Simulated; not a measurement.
# Simulated STM of Cr monolayer on Mo(100), started antiferromagnetic

Aim: Tersoff-Hamann images and vacuum spectra of Cr monolayer on Mo(100), started antiferromagnetic.

Calculated with an electronic-structure code; plane-wave DFT, PBE, built-in PAW, in the first sound run; inputs show where later runs differ.

This is a report of a sequence of runs, with most program output left out.

In doubt: warnings of the run leave room for a lower electronic state, so energies may not be the lowest and differences between runs may mislead.

### 1. Starting point

The cell holds 12 atoms: 10 Mo and 2 Cr. Cell: a = 4.455 Å, b = 4.455 Å, c = 24.783 Å, α = 90.0°, β = 90.0°, γ = 90.0°. Vacuum lies along c.

### 2. Relaxing the slab

The structure is relaxed first, because levels and dipoles at a surface follow the positions of the outer atoms.

input.yaml

```yaml
crystal:
  lattice:
    - [4.4547727215, 0.0, 0.0]
    - [0.0, 4.4547727215, 0.0]
    - [0.0, 0.0, 24.7829545455]
  atoms:
    - { symbol: Mo, position: [0.0, 0.5, 0.3429776698] }
    - { symbol: Mo, position: [0.5, 0.0, 0.3429776698] }
    - { symbol: Mo, position: [0.0, 0.0, 0.4065294145] }
    - { symbol: Mo, position: [0.5, 0.5, 0.4065294145] }
    - { symbol: Mo, position: [0.0, 0.5, 0.4700811592] }
    - { symbol: Mo, position: [0.5, 0.0, 0.4700811592] }
    - { symbol: Mo, position: [0.0, 0.0, 0.5336329038] }
    - { symbol: Mo, position: [0.5, 0.5, 0.5336329038] }
    - { symbol: Mo, position: [0.0, 0.5, 0.5971846485] }
    - { symbol: Mo, position: [0.5, 0.0, 0.5971846485] }
    - { symbol: Cr, position: [0.0, 0.0, 0.6570223302], spin: 3.0 }
    - { symbol: Cr, position: [0.5, 0.5, 0.6570223302], spin: -3.0 }
magnetization:
  spin_polarized: true
kpoints:
  mp_grid: { grid: [6, 6, 1] }
hamiltonian:
  xc: pbe
scf:
  occupations: { method: fermi_dirac, width: 0.1 }
  convergence: { dr2_threshold: 1.0e-08 }
efield:
  axis: 3
  dipole_correction: true
  ramp_position: 0.97
  ramp_width: 0.06
relax:
  f_tol: 0.015
  max_steps: 90
  constraints: [{ sites: [0, 1, 2, 3] }]
output:
  write_potential: true
  write_density: true
  volumetric_format: npy
```

The run is started by

```
$ dft run input.yaml --threads 4 --pin off --max-ram 6144MiB --backend cpu --events-out ev --progress --plain --runs-dir out
```

Elapsed: 13 min, on 4 threads of Arm Neoverse N1, shared host; peak memory 1.8 GiB; 52 min of CPU time.

Step by step:

```
step  energy less that of the first step (eV)  largest force component (eV/Å)
   1                                   0.0000                          0.5697
   2                                  -0.0544                          0.9464
   3                                  -0.1290                          0.5176
   4                                  -0.1791                          0.3711
   5                                  -0.1928                          0.0650
   6                                  -0.1931                          0.0030
```

The run keeps the 8 symmetry operations that it works with, so distortions that break them were not tested.

The atoms that moved most (Å):

```
atom     dx     dy      dz  length
Cr11  0.000  0.000  -0.205   0.205
Cr12  0.000  0.000  -0.205   0.205
 Mo9  0.000  0.000   0.054   0.054
Mo10  0.000  0.000   0.054   0.054
 Mo8  0.000  0.000  -0.014   0.014
 Mo7  0.000  0.000  -0.014   0.014
 Mo5  0.000  0.000   0.013   0.013
 Mo6  0.000  0.000   0.013   0.013
```

The relaxed structure:

```cif
data_structure
_symmetry_space_group_name_H-M 'P 1'
_symmetry_Int_Tables_number 1
_cell_length_a 4.4548
_cell_length_b 4.4548
_cell_length_c 24.7830
_cell_angle_alpha 90.000
_cell_angle_beta 90.000
_cell_angle_gamma 90.000
_cell_volume 491.82
loop_
_atom_site_label
_atom_site_type_symbol
_atom_site_fract_x
_atom_site_fract_y
_atom_site_fract_z
_atom_site_occupancy
Mo1 Mo 0.00000 0.50000 0.34298 1
Mo2 Mo 0.50000 0.00000 0.34298 1
Mo3 Mo 0.00000 0.00000 0.40653 1
Mo4 Mo 0.50000 0.50000 0.40653 1
Mo5 Mo 0.00000 0.50000 0.47060 1
Mo6 Mo 0.50000 0.00000 0.47060 1
Mo7 Mo 0.00000 0.00000 0.53307 1
Mo8 Mo 0.50000 0.50000 0.53307 1
Mo9 Mo 0.00000 0.50000 0.59938 1
Mo10 Mo 0.50000 0.00000 0.59938 1
Cr11 Cr 0.00000 0.00000 0.64876 1
Cr12 Cr 0.50000 0.50000 0.64877 1
```

This step gave:

| Property | Result |
| --- | --- |
| energy at zero smearing | -56307.0711 eV |
| work function, upper face | 4.003 eV |
| work function, lower face | 3.928 eV |
| dipole along the normal | -0.008212 e·Å |
| step between the vacuum levels | 0.07489 eV |

Site moment by atom:

```csv
atom,site moment (μB)
Mo1,0.00
Mo2,0.00
Mo3,0.02
Mo4,-0.02
Mo5,0.00
Mo6,0.00
Mo7,0.02
Mo8,-0.02
Mo9,0.00
Mo10,0.00
Cr11,1.47
Cr12,-1.47
```

The relaxation took 6 steps and lowered the energy by 0.19 eV; the largest force on the free atoms ends at 0.0030 eV/Å.

The work function of the upper face is 4.00 eV.

### 3. Band densities for the images

This step: plane-wave DFT, PBE, built-in PAW; Tersoff-Hamann images.

In the Tersoff-Hamann model the current follows the density of the states between the Fermi level and the bias, at the tip's place. That density is a faint tail, so the mesh is dense, empty bands are added and converged tightly, and narrow windows give the spectrum.

input.yaml

```yaml
crystal:
  lattice:
    - [4.4547727215, 0.0, 0.0]
    - [0.0, 4.4547727215, 0.0]
    - [0.0, 0.0, 24.7829545455]
  atoms:
    - { symbol: Mo, position: [0.0, 0.5, 0.3429776698] }
    - { symbol: Mo, position: [0.5, 0.0, 0.3429776698] }
    - { symbol: Mo, position: [0.0, 0.0, 0.4065294145] }
    - { symbol: Mo, position: [0.5, 0.5, 0.4065294145] }
    - { symbol: Mo, position: [0.0, 0.5, 0.4705996609] }
    - { symbol: Mo, position: [0.5, 0.0, 0.4705996609] }
    - { symbol: Mo, position: [0.0, 0.0, 0.5330680161] }
    - { symbol: Mo, position: [0.5, 0.5, 0.5330679226] }
    - { symbol: Mo, position: [0.0, 0.5, 0.5993778402] }
    - { symbol: Mo, position: [0.5, 0.0, 0.5993778402] }
    - { symbol: Cr, position: [0.0, 0.0, 0.6487643602], spin: 3.0 }
    - { symbol: Cr, position: [0.5, 0.5, 0.6487659678], spin: -3.0 }
magnetization:
  spin_polarized: true
kpoints:
  mp_grid: { grid: [14, 14, 1] }
hamiltonian:
  xc: pbe
scf:
  occupations: { method: fermi_dirac, width: 0.05 }
  convergence: { dr2_threshold: 1.0e-09 }
  n_extra_bands: 25
efield:
  axis: 3
  dipole_correction: true
  ramp_position: 0.97
  ramp_width: 0.06
output:
  band_densities:
    - { e_range: [-0.05, 0] }
    - { e_range: [-0.4, 0] }
    - { e_range: [-1.2, 0] }
    - { e_range: [0, 0.05] }
    - { e_range: [0, 0.4] }
    - { e_range: [0, 1.2] }
    - { e_range: [-2.0, -1.8] }
    - { e_range: [-1.8, -1.6] }
    - { e_range: [-1.6, -1.4] }
    - { e_range: [-1.4, -1.2] }
    - { e_range: [-1.2, -1.0] }
    - { e_range: [-1.0, -0.8] }
    - { e_range: [-0.8, -0.6] }
    - { e_range: [-0.6, -0.4] }
    - { e_range: [-0.4, -0.2] }
    - { e_range: [-0.2, 0.0] }
    - { e_range: [0.0, 0.2] }
    - { e_range: [0.2, 0.4] }
    - { e_range: [0.4, 0.6] }
    - { e_range: [0.6, 0.8] }
    - { e_range: [0.8, 1.0] }
    - { e_range: [1.0, 1.2] }
    - { e_range: [1.2, 1.4] }
    - { e_range: [1.4, 1.6] }
    - { e_range: [1.6, 1.8] }
    - { e_range: [1.8, 2.0] }
  band_residual_tolerance: 0.0001
  dos: { projected: true, e_range: [-5, 4] }
  write_potential: true
  write_density: true
  volumetric_format: npy
```

It took 18 min on 4 threads; peak memory 4.1 GiB; 71 min of CPU time.

This step gave:

```yaml
energy_at_zero_smearing: -56307.0744 eV
total_moment: -0.007290 μB
work_function_upper_face: 3.969 eV
work_function_lower_face: 3.902 eV
dipole_along_the_normal: -0.007309 e·Å
decay_constant_at_minus_0p05_v: 1.141 Å⁻¹
decay_constant_at_minus_0p4_v: 1.032 Å⁻¹
decay_constant_at_minus_1p2_v: 1.079 Å⁻¹
decay_constant_at_plus_0p05_v: 1.068 Å⁻¹
decay_constant_at_plus_0p4_v: 1.031 Å⁻¹
decay_constant_at_plus_1p2_v: 0.9732 Å⁻¹
step_between_the_vacuum_levels: 0.06665 eV
```

Tip height over the top atom over a1 and a2. Constant current at the density 1.703e-04 e/Å^3, sample bias +0.4 V.

Ten even steps from '_' (3.43 Å) to '@' (3.56 Å), each cell a mean:
```
@@@@@@@@%%##**++==--::::..__________..::::--==++**##%%@@@@@@
@@@@@@%%%%##**++====--::....______....::--====++**##%%%%@@@@
%%%%%%%%####**++++==----::::......::::----==++++**####%%%%%%
########******++++====------------------====++++******######
********++++++++++++======================++++++++++++******
======++++++++++++++++++++++++**++++++++++++++++++++++++====
--------======++++++******##########******++++++======------
::::::::----==++++****####%%%%%%%%%%####****++++==----::::::
........::--==++++**##%%%%%%@@@@@@%%%%%%##**++++==--::......
______..::----==++**##%%@@@@@@@@@@@@@@%%##**++==----::..____
______....::--==****##%%@@@@@@@@@@@@@@%%##****==--::....____
______..::::--==++**##%%@@@@@@@@@@@@@@%%##**++==--::::..____
____....::--====++**##%%%%@@@@@@@@@@%%%%##**++====--::....__
....::::----==++++**####%%%%%%%%%%%%%%####**++++==----::::..
----------====++++******##############******++++====--------
============++++++++++******************++++++++++==========
++++++++++++++++++++++++++==========++++++++++++++++++++++++
######******++++++======--------------======++++++******####
%%%%%%####****++++==----::::::::::::::----==++++****####%%%%
@@@@%%%%%%##**++++==--::..............::--==++++**##%%%%%%@@
@@@@@@@@%%##**++==----::..__________..::----==++**##%%@@@@@@
@@@@@@@@%%##**++==--::....__________....::--==++**##%%@@@@@@
```
Columns: a1 from 0 to 0.967; rows upwards: a2 from 0 to 0.967.

Tip height over the top atom over a1 and a2. Constant current at the density 4.873e-04 e/Å^3, sample bias +1.2 V.

Ten even steps from '_' (3.41 Å) to '@' (3.58 Å), each cell a mean:
```
@@@@@@@@%%##**++==--::::..__________..::::--==++**##%%@@@@@@
@@@@@@%%%%##**++====--::....______....::--====++**##%%%%@@@@
%%%%%%%%####**++++==----::::......::::----==++++**####%%%%%%
########******++++====------------------====++++******######
**********++++++++++======================++++++++++********
======++++++++++++++++++++++++++++++++++++++++++++++++++====
--------======++++++******##########******++++++======------
::::::::----==++++****####%%%%%%%%%%####****++++==----::::::
........::--====++**##%%%%%%@@@@@@%%%%%%##**++====--::......
______..::----==++**##%%@@@@@@@@@@@@@@%%##**++==----::..____
______....::--==++**##%%@@@@@@@@@@@@@@%%##**++==--::....____
______..::::--==++**##%%@@@@@@@@@@@@@@%%##**++==--::::..____
____....::--====++**##%%%%@@@@@@@@@@%%%%##**++====--::....__
....::::----====++**####%%%%%%%%%%%%%%####**++====----::::..
----------====++++******##############******++++====--------
============++++++++++******************++++++++++==========
**++++++++++++++++++++++==============++++++++++++++++++++++
######******++++++======--------------======++++++******####
%%%%%%####****++++==----::::::::::::::----==++++****####%%%%
@@@@@@%%%%##**++====--::..............::--====++**##%%%%@@@@
@@@@@@@@%%##**++==----::..__________..::----==++**##%%@@@@@@
@@@@@@@@%%####**==--::....__________....::--==**####%%@@@@@@
```
Columns: a1 from 0 to 0.967; rows upwards: a2 from 0 to 0.967.

Tip height over the top atom over a1 and a2. Constant current at the density 4.875e-04 e/Å^3, sample bias +1.2 V, tip polarisation 0.4 along the up spin.

Ten even steps from '0' (3.41 Å) to '9' (3.62 Å), each cell a mean:
```
999987765432100000123456778999
999887654432100000123445678899
888877654332111011123345677888
777766554332211111223345566777
666655544333222222233344555666
555444443333333333333334444455
333333333333334443333333333333
222222333344444444444333322222
111112223344455555444332221111
000011223344555555544332211000
000011223344555555544332211000
000011223344555555544332211000
001112223344455555444332221110
112222233344444444444333222221
333333333333444444433333333333
444444443333333333333334444444
666555444333222222233344455566
777666554332221112223345566677
888776654332111111123345667788
999887654432110001123445678899
999987665432100000123456678999
999987765432100000123456778999
```
Columns: a1 from 0 to 0.967; rows upwards: a2 from 0 to 0.967.

Tip height over the top atom over a1 and a2. Constant current at the density 2.138e-04 e/Å^3, sample bias -1.2 V.

Ten even steps from '_' (3.476 Å) to '@' (3.516 Å), each cell a mean:
```
______..::--==++**##%%%%@@@@@@@@@@@@@@%%%%##**++==--::..____
__....::----==++**##%%%%@@@@@@@@@@@@@@%%%%##**++==----::....
::::::----==++++**####%%%%%%%%@@%%%%%%%%####**++++==----::::
----======++++****########%%%%%%%%%%########****++++======--
++++++++++**************##**********##**************++++++++
**********************++++++++++++++++++********************
##############******++==================++******############
%%%%%%%%%%####****++====----::::::----====++****####%%%%%%%%
@@@@@@@@%%%%##**++====--::..........::--====++**##%%%%@@@@@@
@@@@@@@@%%%%##**++==--::....______....::--==++**##%%%%@@@@@@
@@@@@@@@%%%%##**++==--::..__________..::--==++**##%%%%@@@@@@
@@@@@@@@%%%%##**++==--::..__________..::--==++**##%%%%@@@@@@
@@@@@@@@%%%%##**++====--::..........::--====++**##%%%%@@@@@@
@@%%%%%%%%####**++++==----::::::::::----==++++**####%%%%%%%%
##############****++++======------======++++****############
******##**************++++++++++++++++++**************##****
++++++++++******************************************++++++++
--========++******##########################******++========
::::----====++****####%%%%%%%%%%%%%%%%%%####****++====----::
......::----==++**##%%%%@@@@@@@@@@@@@@%%%%##**++==----::....
____....::--==++**##%%%%@@@@@@@@@@@@@@%%%%##**++==--::....__
______..::--==++**##%%%%@@@@@@@@@@@@@@%%%%##**++==--::..____
```
Columns: a1 from 0 to 0.967; rows upwards: a2 from 0 to 0.967.

Density over a1 and a2. Constant height 3.5 Å over the top atom, sample bias -1.2 V.

Ten even steps from '_' (2.03 × 1e-4 e/Å³) to '@' (2.21 × 1e-4 e/Å³), each cell a mean:
```
______..::--==++**##%%%%@@@@@@@@@@@@@@%%%%##**++==--::..____
__....::::--==++**##%%%%%%@@@@@@@@@@%%%%%%##**++==--::::....
::::::----==++++**####%%%%%%%%%%%%%%%%%%####**++++==----::::
------====++++****##########################****++++====----
++++++++++++**************************************++++++++++
**********************++++++++++++++++++********************
##############****++++========--========++++****############
%%%%%%%%%%####****++====----::::::----====++****####%%%%%%%%
@@@@@@%%%%####**++==----::..........::----==++**####%%%%@@@@
@@@@@@@@%%%%##**++==--::....______....::--==++**##%%%%@@@@@@
@@@@@@@@%%%%##**++==--::..__________..::--==++**##%%%%@@@@@@
@@@@@@@@%%%%##**++==--::..__________..::--==++**##%%%%@@@@@@
@@@@@@%%%%%%##**++==--::::..........::::--==++**##%%%%%%@@@@
%%%%%%%%%%####**++++==----::::::::::----==++++**####%%%%%%%%
##############****++++====----------====++++****############
********************++++++++++++++++++++++******************
++++++++++******************************************++++++++
--========++++****##########################****++++========
::::::--====++****####%%%%%%%%%%%%%%%%%%####****++====--::::
......::----==++**####%%%%@@@@@@@@@@%%%%####**++==----::....
______..::--==++**##%%%%@@@@@@@@@@@@@@%%%%##**++==--::..____
______..::--==++**##%%%%@@@@@@@@@@@@@@%%%%##**++==--::..____
```
Columns: a1 from 0 to 0.967; rows upwards: a2 from 0 to 0.967.

(Part 1 of 2 ends here.)

[Logs are printed without paths, hosts, clocks, repeated set-up lines and the standing remarks that a program may print on its own settings, such as how far it seeks lower states.]

[Hosts, paths, dates, database ids (printed as entryN), source tags and the programs' standing remarks are cut or masked in the printed files.]
